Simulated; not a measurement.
# 1T-ZrSSe bilayer (AA) in a perpendicular field, part 2 of 4

What dipole does a perpendicular field induce in the 1T-ZrSSe bilayer (AA), and does the gap follow? A positive field points along +c.

Plane-wave DFT, PBEsol-D3(BJ), built-in PAW (the session's first sound run).

So far. Step 2 (Relaxation): The lattice constant a goes from 3.740 to 3.637 Å.

## (3) Atoms held, field 0

A sawtooth potential applies the field, turning back in the middle of the vacuum. With the dipole correction the typed value is the field outside the slab. The induced dipole is small, so the SCF threshold is tight.

The cell differs from the one that the last finished run ended in (c 50.355 → 26.778 Å).

File input.yaml:

```yaml
crystal:
  lattice:
    - [3.6368149585, 0.0, 0.0]
    - [-1.8184074793, 3.149574143, 0.0]
    - [0.0, 0.0, 26.7778912868]
  atoms:
    - { symbol: Se, position: [0.6666666667, 0.3333333333, 0.3360981604] }
    - { symbol: Zr, position: [0.0, 0.0, 0.3976135413] }
    - { symbol: S, position: [0.3333333333, 0.6666666667, 0.4503463245] }
    - { symbol: Se, position: [0.6666666667, 0.3333333333, 0.5497639489] }
    - { symbol: Zr, position: [0.0, 0.0, 0.6112099523] }
    - { symbol: S, position: [0.3333333333, 0.6666666667, 0.6639018396] }
kpoints:
  mp_grid: { grid: [12, 12, 1] }
  band_path:
    path: [[0, 0, 0], [0.5, 0, 0], [0.33333333, 0.33333333, 0], [0, 0, 0]]
    npoints: 16
hamiltonian:
  xc: pbesol
  dispersion: d3bj
scf:
  occupations: { method: fermi_dirac, width: 0.02585 }
  convergence: { dr2_threshold: 1.0e-10 }
efield:
  axis: 3
  dipole_correction: true
  ramp_position: 0.97
  ramp_width: 0.06
  amplitude: 0
output:
  dos: { projected: true, e_range: [-6, 5] }
  bader: true
  write_potential: true
  write_density: true
  volumetric_format: npy
  elf: true
```

On the command line:

```console
> dft run input.yaml --threads 4 --pin off --max-ram 6144MiB --backend cpu --events-out ev --progress --plain --runs-dir out
```

Numbers of over 12 decimals in the logs are rounded to 6 here.

The log of the run:

```text
[...]
Crystal: 6 atoms, lattice volume = 306.725 Å³
Basis set: ecut = 420 eV, 5921 PW (Γ)
Bands: 41, of which v1, the nominal top of the filled ones, is band 34 counted from 1 (33 counted from 0)
Symmetry: 6 space group operations
[...]
k-points: 19 of 144 (time reversal used)
[...]
SCF iter   1: F=—  HF=-20885.935481 eV  |F-HF|=—  |Δ(HF+E_count)|=         —  Δρ=3.12e-3  dr2=8.87e-2  ethr=1.77e-3  p=-0.001 e·Å  D=-8.18e-4 V/Å  ΔV_dip=0.02 eV  dr2_dipole=6.26e-3  V_vac-E_F(+/−)=5.45/5.43 eV  ⟨swp⟩=7.6  Hψ=3188  notcnv=0
efield: sawtooth ramp at fractional position 0.9700 (set: `efield.ramp_position`, or a place that a band, a saddle search or an elastic batch's reference lends), width 0.0600; the density the first Hamiltonian is built on has a dipole p = -0.001 e·Å; the dipole correction subtracts the counter field D = -8.18e-4 V/Å, which shifts the + side's vacuum level by +0.02 eV against the − side's; the planar-averaged density in the ramp window peaks in size at 1.6e-5 e/Å³
[...]
SCF iter   2: F=—  HF=-20885.924366 eV  |F-HF|=—  |Δ(HF+E_count)|=   1.11e-2  Δρ=1.39e-3  dr2=2.86e-2  ethr=1.30e-4  p=0.019 e·Å  D=1.12e-2 V/Å  ΔV_dip=-0.30 eV  dr2_dipole=8.51e-3  V_vac-E_F(+/−)=5.35/5.65 eV  ⟨swp⟩=3.1  Hψ=1368  notcnv=0  defer=23
[...]
SCF iter  13: F=-20885.921379 eV  HF=-20885.921379 eV  |F-HF|=1.09e-11  |Δ(HF+E_count)|=  2.55e-11  Δρ=4.52e-8  dr2=1.91e-11  ethr=1.00e-12  p=0.002 e·Å  D=9.06e-4 V/Å  ΔV_dip=-0.02 eV  dr2_dipole=9.45e-12  V_vac-E_F(+/−)=5.49/5.52 eV  ⟨swp⟩=1.4  Hψ=1704  notcnv=0
SCF 1 converged in 13 iterations: F = -20885.921379 eV  dr2 = 1.91e-11
[...]
NSCF: frozen V_eff on 49 k-points
efield: sawtooth ramp at fractional position 0.9700 (kept from the solve that this one continues, or follows in the run), width 0.0600; the density the first Hamiltonian is built on has a dipole p = 0.002 e·Å; the dipole correction subtracts the counter field D = 9.06e-4 V/Å, which shifts the + side's vacuum level by -0.02 eV against the − side's; the planar-averaged density in the ramp window peaks in size at 9.8e-6 e/Å³
WARN: The output density's exchange-correlation potential varies sharply where the density is thin. Do not read a vacuum level from v_tot or v_xc, or from such a field of the output density. On a cell that repeats whose density bears no net charge and no dipole along the vacuum's axis use v_es (v_loc + v_h of the components); under efield.dipole_correction with no amplitude use v_es + v_field, which holds any externa [...]
SCF converged after 13 iterations
Free energy (F): -20885.921379 eV
[...]
Internal energy: -20885.921349 eV  (E = F + TS)
E sigma→0 (E₀):  -20885.921364 eV
Entropy (-TS):   -0.000030 eV (-0.005 meV/atom)
Fermi energy:    0.981943 eV
Dipole field:    D = 0.000903 V/Å  (p = 0.001531 e·Å, saw-weighted, corrected)
Work function:   Φ+ = 5.4913 eV   Φ− = 5.5155 eV
Levels:          The Fermi level and band energies are counted from a zero that moves with the ramp; work functions are not
[...]
--- Band table (eV; the first three rows and the last of 19) ---
  k-point 0: bands = [... 30 lower, 0.6662, 0.6662, 0.8303, 0.8303, 1.9458, 1.9458, 1.9807, 1.9807, ... 3 higher]
  k-point 1: bands = [... 30 lower, 0.1878, 0.3442, 0.3955, 0.5748, 2.0126, 2.0544, 2.2447, 2.2847, ... 3 higher]
  k-point 2: bands = [... 30 lower, -0.3459, -0.0226, 0.1686, 0.2678, 1.8920, 1.9025, 2.7626, 2.7875, ... 3 higher]
  k-point 18: bands = [... 30 lower, -1.4509, -1.4499, -1.3651, -1.1312, 2.8148, 2.8468, 3.1275, 3.2846, ... 3 higher]
--- Bader charges: 6 sites ---
  site symbol  charge [e]  shift [e]
     0     Se     -0.8996     0.0005
     1     Zr      1.9196     0.0012
     2      S     -1.0286     0.0007
     3     Se     -0.8850     0.0005
     4     Zr      1.9239     0.0012
     5      S     -1.0303     0.0007
  estimated error of the sums over rays = 8.0e-4 e
```

Run time: 20 s. Hardware: 4 threads of Intel Xeon Platinum 8559C (Emerald Rapids), shared host; peak memory 0.94 GiB; 77 s of CPU time.

Numbers from this step:

| Item | Value |
| --- | --- |
| dipole along the normal | 0.001531 e·Å |
| gap along the path | 0.3196 eV |
| smallest direct gap along the path | 1.115 eV |
| step between the vacuum levels | -0.02419 eV |
| ionisation energy, upper face | 5.643 eV |
| electron affinity, upper face | 5.323 eV |
| ionisation energy, lower face | 5.667 eV |
| gap, the smaller of path and mesh | 0.3196 eV |

Running mean over a fixed 2.5 Å (it still follows the layers) of the planar mean; the ramp of the sawtooth is left out. Table of electron's electrostatic potential energy less the Fermi level by z:

z (Å), electron's electrostatic potential energy less the Fermi level (eV) and a bar from the least value:
```
      3.5       5.52 ##############################
      4.0       5.52 ##############################
      4.5       5.52 ##############################
      5.0       5.51 ##############################
      5.5       5.51 ##############################
      6.0       5.49 ##############################
      6.5       5.38 ##############################
      7.0       4.87 #############################
      7.5       3.52 ##########################
      8.0       1.84 ######################
      8.5      -0.07 ##################
      9.0      -2.50 #############
      9.5      -5.71 #######
     10.0      -7.71 ##
     10.5      -8.54 #
     11.0      -8.88 
     11.5      -7.96 ##
     12.0      -4.82 ########
     12.5      -1.78 ###############
     13.0      -0.32 ##################
     13.5       0.37 ###################
     14.0       0.15 ###################
     14.5      -1.48 ###############
     15.0      -4.41 #########
     15.5      -7.12 ####
     16.0      -8.26 #
     16.5      -8.82 
     17.0      -8.63 #
     17.5      -6.28 #####
     18.0      -2.74 #############
     18.5      -0.01 ##################
     19.0       2.36 #######################
     19.5       4.35 ############################
     20.0       5.25 #############################
     20.5       5.44 ##############################
     21.0       5.48 ##############################
     21.5       5.49 ##############################
     22.0       5.49 ##############################
     22.5       5.49 ##############################
     23.0       5.49 ##############################
     23.5       5.49 ##############################
```

The density of states has structure finer than the step of the table below, so its rows give means over 0.25 eV, whole bins alone (the curve runs from -6 to 2.16 eV). Peaks (eV: height): -4.620: 9.74, -4.150: 27.5, -3.160: 11.4, -3.110: 23.9, -2.970: 20.5, -2.690: 10.5, -1.450: 8.19.

Density of states against energy, zero at the Fermi level of the run, which the smearing sets inside the gap; means over each step:

```tsv
energy (eV)	density of states (states/eV a cell)
-5.50	0
-5.25	0.252
-5.00	2.86
-4.75	4.80
-4.50	4.37
-4.25	5.13
-4.00	7.43
-3.75	4.17
-3.50	4.32
-3.25	7.19
-3.00	12.2
-2.75	6.34
-2.50	4.38
-2.25	4.05
-2.00	4.99
-1.75	5.14
-1.50	7.10
-1.25	5.07
-1.00	2.74
-0.75	2.04
-0.50	0.787
-0.25	0.181
0.00	0
0.25	0.758
0.50	2.36
0.75	2.96
1.00	5.09
1.25	3.82
1.50	2.49
1.75	2.95
2.00	3.32
```

Projected DOS per atom over height of the atomic layer and energy from the Fermi level. Layers: Se Zr S Se Zr S from below.

Ten even steps from '_' (0.00 states/eV) to '@' (2.54 states/eV), each cell a mean:
```
..++__..++__
__--____--__
__++____++__
__++____++__
__--____--__
____________
____________
..____..____
::__..::__..
##..--**..--
**..::**..::
++..::==..::
==::::--::::
----++==++##
++**@@::++%%
--::::::::++
==--==----++
....::::::--
..--**==::::
__..::......
____________
____________
```
Columns: height of the atomic layer (Å) from 9 to 17.8 (not evenly spaced); rows upwards: energy from the Fermi level (eV) from -5.96 to 2.14.

Electronic bands along the path, in eV, zero at the Fermi level of the run, which the smearing sets inside the gap:

```tsv
point	band 31	band 32	band 33	band 34	band 35	band 36	band 37	band 38
Γ	-0.32	-0.32	-0.15	-0.15	0.96	0.96	1.00	1.00
halfway	-1.40	-1.29	-1.09	-0.91	0.64	0.68	2.17	2.26
M	-2.22	-1.46	-1.41	-1.15	0.17	0.29	2.80	2.82
halfway	-2.53	-2.18	-1.99	-1.73	0.94	1.17	2.66	2.66
K	-2.43	-2.43	-2.35	-2.11	1.83	1.86	2.15	2.30
halfway	-1.95	-1.89	-1.25	-1.10	1.17	1.29	1.63	1.83
Γ	-0.32	-0.32	-0.15	-0.15	0.96	0.96	1.00	1.00
```

ELF in the ca plane at fractional y = 0.000, with atoms of Zr within 0.2 Å of it. It is the smooth field of the valence electrons, not physical close to the nuclei.

Ten even steps from '0' (0.00) to '9' (0.80), each cell a mean:
```
00000000000000011169679300000001118858820000
00000000000001234238996223100124324899512321
00000000000024677632332466410257752333257753
00000000000247889863125899621478985212689985
00000000001358999974237999721589987424899986
00000000001257899874236999721489986323799986
00000000000135788742113688510378863212478864
00000000000012455325773244300145533676334531
00000000000000122159898211100012217989711110
00000000000000010178259400000001028727920000
```
Columns run along c (16.0 Å, from fractional 0.13 to 0.72 of the cell), rows up along a (3.6 Å). Atoms in or near the plane, at fractional coordinates: Zr at (0.40, 0.00), Zr at (0.61, 0.00).

Valence density in the ca plane at fractional y = 0.000, with atoms of Zr within 0.2 Å of it. It is the smooth field of the valence electrons, not physical close to the nuclei.

Ten steps, logarithmic in the rise over the least value, from '0' (0.0 e/Å³) to '9' (3.9 e/Å³), each cell a mean:
```
00000000000000000112247999852110011235899974
00000000000000000122346898643211112334689864
00000000000000001233444565444321123444456544
00000000000000001234544334444432234454433444
00000000000000001345554333455432234554433345
00000000000000001245544333455432234554433345
00000000000000001234444444444332223444444444
00000000000000000123345777543321122334577754
00000000000000000112347999743211112234799974
00000000000000000012248999852110011235899984
```
Columns run along c (16.0 Å, from fractional 0.07 to 0.67 of the cell), rows up along a (3.6 Å). Atoms in or near the plane, at fractional coordinates: Zr at (0.40, 0.00), Zr at (0.61, 0.00).

Electrostatic potential energy in the ca plane at fractional y = 0.000, with atoms of Zr within 0.2 Å of it. With pseudopotentials it is smooth inside the atoms' cores, unlike the true potential.

Ten even steps from '0' (-61 eV) to '9' (6 eV), each cell a mean:
```
99999999999999999850002789999999974000379999
99999999999999999874225899999999986323689999
99999999999999999987678899999999988767889999
99999999999999998998889999999999899888999999
99999999999999988899999989999998899999998999
99999999999999988899999989999998899999999999
99999999999999999988888999999999998888899999
99999999999999999876457899999999987545789999
99999999999999999862004789999999985101589999
99999999999999999840001689999999973000379999
```
Columns run along c (16.0 Å, from fractional 0.13 to 0.72 of the cell; values clipped at the 3rd and 97th percentile), rows up along a (3.6 Å). Atoms in or near the plane, at fractional coordinates: Zr at (0.40, 0.00), Zr at (0.61, 0.00).

The gap is 0.32 eV, with the valence edge 5.64 eV and the conduction edge 5.32 eV under the upper vacuum level.

## (4) Single point, field 0.05 V/Å

Edit input.yaml of step 3 so:

```diff
@@ -28,6 +28,4 @@
   ramp_width: 0.06
-  amplitude: 0
+  amplitude: 0.05
 output:
-  dos: { projected: true, e_range: [-6, 5] }
-  bader: true
   write_potential: true
@@ -35,2 +33 @@
   volumetric_format: npy
-  elf: true
```

The log of the run:

```text
[...]
Crystal: 6 atoms, lattice volume = 306.725 Å³
Basis set: ecut = 420 eV, 5921 PW (Γ)
Bands: 41, of which v1, the nominal top of the filled ones, is band 34 counted from 1 (33 counted from 0)
Symmetry: 6 space group operations
[...]
k-points: 19 of 144 (time reversal used)
[...]
k-point 0: bands = [... 30 lower, 0.6658, 0.6658, 0.8247, 0.8247, 1.9429, 1.9429, 1.9800, 1.9800, ... 3 higher]
  k-point 1: bands = [... 30 lower, 0.1949, 0.3342, 0.3948, 0.5696, 2.0095, 2.0538, 2.2426, 2.2830, ... 3 higher]
  k-point 2: bands = [... 30 lower, -0.3489, -0.0232, 0.1630, 0.2648, 1.8825, 1.9088, 2.7618, 2.7842, ... 3 higher]
  k-point 18: bands = [... 30 lower, -1.4621, -1.4485, -1.3688, -1.1335, 2.8109, 2.8478, 3.1285, 3.2788, ... 3 higher]
[key lines of the parts left out:]
SCF converged after 16 iterations
Free energy (F): -20885.922258 eV
Fermi energy:    0.978663 eV
Dipole field:    D = 0.019835 V/Å  (p = 0.033623 e·Å, saw-weighted, corrected)
```

It took 7.9 s on 4 threads; peak memory 0.84 GiB.

The dipole is 0.0336 e·Å, 0.0321 e·Å from its value without field, and the gap 0.324 eV.

## (5) Single point, field -0.05 V/Å

Edit input.yaml of step 4 so:

```diff
@@ -28,3 +28,3 @@
   ramp_width: 0.06
-  amplitude: 0.05
+  amplitude: -0.05
 output:
```

The log of the run:

```text
[...]
Crystal: 6 atoms, lattice volume = 306.725 Å³
Basis set: ecut = 420 eV, 5921 PW (Γ)
Bands: 41, of which v1, the nominal top of the filled ones, is band 34 counted from 1 (33 counted from 0)
Symmetry: 6 space group operations
[...]
k-points: 19 of 144 (time reversal used)
[...]
k-point 0: bands = [... 30 lower, 0.6635, 0.6635, 0.8385, 0.8385, 1.9374, 1.9374, 1.9924, 1.9924, ... 3 higher]
  k-point 1: bands = [... 30 lower, 0.1815, 0.3547, 0.3933, 0.5825, 2.0055, 2.0648, 2.2368, 2.2963, ... 3 higher]
  k-point 2: bands = [... 30 lower, -0.3436, -0.0246, 0.1765, 0.2714, 1.8793, 1.9181, 2.7509, 2.8029, ... 3 higher]
  k-point 18: bands = [... 30 lower, -1.4523, -1.4432, -1.3563, -1.1280, 2.8064, 2.8578, 3.1245, 3.2890, ... 3 higher]
[key lines of the parts left out:]
SCF converged after 16 iterations
Free energy (F): -20885.922104 eV
Fermi energy:    0.984504 eV
Dipole field:    D = -0.018019 V/Å  (p = -0.030544 e·Å, saw-weighted, corrected)
```

Wall time 8.6 s (4 threads); peak memory 0.83 GiB.

The dipole is -0.0305 e·Å, -0.0321 e·Å from its value without field, and the gap 0.308 eV.

## (6) Atoms held, field 0.1 V/Å

Edit input.yaml of step 5 so:

```diff
@@ -28,3 +28,3 @@
   ramp_width: 0.06
-  amplitude: -0.05
+  amplitude: 0.1
 output:
```

The log of the run:

```text
[...]
Crystal: 6 atoms, lattice volume = 306.725 Å³
Basis set: ecut = 420 eV, 5921 PW (Γ)
Bands: 41, of which v1, the nominal top of the filled ones, is band 34 counted from 1 (33 counted from 0)
Symmetry: 6 space group operations
[...]
k-points: 19 of 144 (time reversal used)
[...]
k-point 0: bands = [... 30 lower, 0.6621, 0.6621, 0.8222, 0.8222, 1.9300, 1.9300, 1.9890, 1.9890, ... 3 higher]
  k-point 1: bands = [... 30 lower, 0.2026, 0.3249, 0.3911, 0.5671, 1.9975, 2.0618, 2.2306, 2.2908, ... 3 higher]
  k-point 2: bands = [... 30 lower, -0.3527, -0.0267, 0.1600, 0.2624, 1.8654, 1.9224, 2.7465, 2.7951, ... 3 higher]
  k-point 18: bands = [... 30 lower, -1.4785, -1.4450, -1.3684, -1.1349, 2.7975, 2.8581, 3.1272, 3.2717, ... 3 higher]
[key lines of the parts left out:]
SCF converged after 15 iterations
Free energy (F): -20885.924742 eV
Fermi energy:    0.974829 eV
Dipole field:    D = 0.038773 V/Å  (p = 0.065724 e·Å, saw-weighted, corrected)
```

It took 7.8 s on 4 threads; peak memory 0.83 GiB.

The dipole is 0.0657 e·Å, 0.0642 e·Å from its value without field, and the gap 0.322 eV.

## (7) Atoms held, field 0.2 V/Å

Edit input.yaml of step 6 so:

```diff
@@ -28,3 +28,3 @@
   ramp_width: 0.06
-  amplitude: 0.1
+  amplitude: 0.2
 output:
```

The log of the run:

```text
[...]
Crystal: 6 atoms, lattice volume = 306.725 Å³
Basis set: ecut = 420 eV, 5921 PW (Γ)
Bands: 41, of which v1, the nominal top of the filled ones, is band 34 counted from 1 (33 counted from 0)
Symmetry: 6 space group operations
[...]
k-points: 19 of 144 (time reversal used)
[...]
k-point 0: bands = [... 30 lower, 0.6453, 0.6453, 0.8255, 0.8255, 1.8972, 1.8972, 2.0132, 2.0132, ... 3 higher]
  k-point 1: bands = [... 30 lower, 0.2192, 0.3084, 0.3751, 0.5698, 1.9655, 2.0850, 2.1981, 2.3141, ... 3 higher]
  k-point 2: bands = [... 30 lower, -0.3622, -0.0418, 0.1612, 0.2592, 1.8303, 1.9495, 2.7114, 2.8205, ... 3 higher]
  k-point 18: bands = [... 30 lower, -1.5183, -1.4347, -1.3617, -1.1353, 2.7648, 2.8835, 3.1177, 3.2539, ... 3 higher]
[key lines of the parts left out:]
SCF converged after 16 iterations
Free energy (F): -20885.934524 eV
Fermi energy:    0.966664 eV
Dipole field:    D = 0.076664 V/Å  (p = 0.129951 e·Å, saw-weighted, corrected)
```

Run time: 8.3 s. Hardware: 4 threads; peak memory 0.83 GiB; 32 s of CPU time.

The dipole is 0.130 e·Å, 0.128 e·Å from its value without field, and the gap 0.299 eV.

## (8) Atoms held, field 0.3 V/Å

Edit input.yaml of step 7 so:

```diff
@@ -28,4 +28,6 @@
   ramp_width: 0.06
-  amplitude: 0.2
+  amplitude: 0.3
 output:
+  dos: { projected: true, e_range: [-6, 5] }
+  bader: true
   write_potential: true
@@ -33 +35,2 @@
   volumetric_format: npy
+  elf: true
```

The log of the run:

```text
[...]
Crystal: 6 atoms, lattice volume = 306.725 Å³
Basis set: ecut = 420 eV, 5921 PW (Γ)
Bands: 41, of which v1, the nominal top of the filled ones, is band 34 counted from 1 (33 counted from 0)
Symmetry: 6 space group operations
[...]
k-points: 19 of 144 (time reversal used)
[...]
k-point 18: bands = [... 30 lower, -1.5621, -1.4206, -1.3521, -1.1329, 2.7307, 2.9093, 3.0998, 3.2322, ... 3 higher]
--- Bader charges: 6 sites ---
  site symbol  charge [e]  shift [e]
     0     Se     -0.9151     0.0005
     1     Zr      1.9194     0.0012
     2      S     -1.0226     0.0007
     3     Se     -0.8912     0.0005
     4     Zr      1.9251     0.0012
     5      S     -1.0155     0.0007
  estimated error of the sums over rays = 8.0e-4 e
[key lines of the parts left out:]
SCF converged after 16 iterations
Free energy (F): -20885.950734 eV
Fermi energy:    0.958878 eV
Dipole field:    D = 0.114606 V/Å  (p = 0.194265 e·Å, saw-weighted, corrected)
```

Run time: 21 s. Hardware: 4 threads; peak memory 0.91 GiB; 81 s of CPU time.

The dipole is 0.194 e·Å, 0.193 e·Å from its value without field, and the gap 0.262 eV.

(Part 2 of 4 ends here.)

[Logs are printed without paths, hosts, clocks, repeated set-up lines and the standing remarks that a program may print on its own settings, such as how far it seeks lower states.]

[Hosts, paths, dates, database ids (printed as entryN), source tags and the programs' standing remarks are cut or masked in the printed files.]

[Maps of the electrostatic potential energy from the program leave out the sawtooth potential of an applied field or a dipole correction, so their vacuum need not be flat; planar profiles and work functions include it.]

[The density of states shown here was stored with 400 of the rows of the run's finer table, so its peaks can read low, often by over a quarter, or be missed, and its means over a window can be off by a tenth or more.]
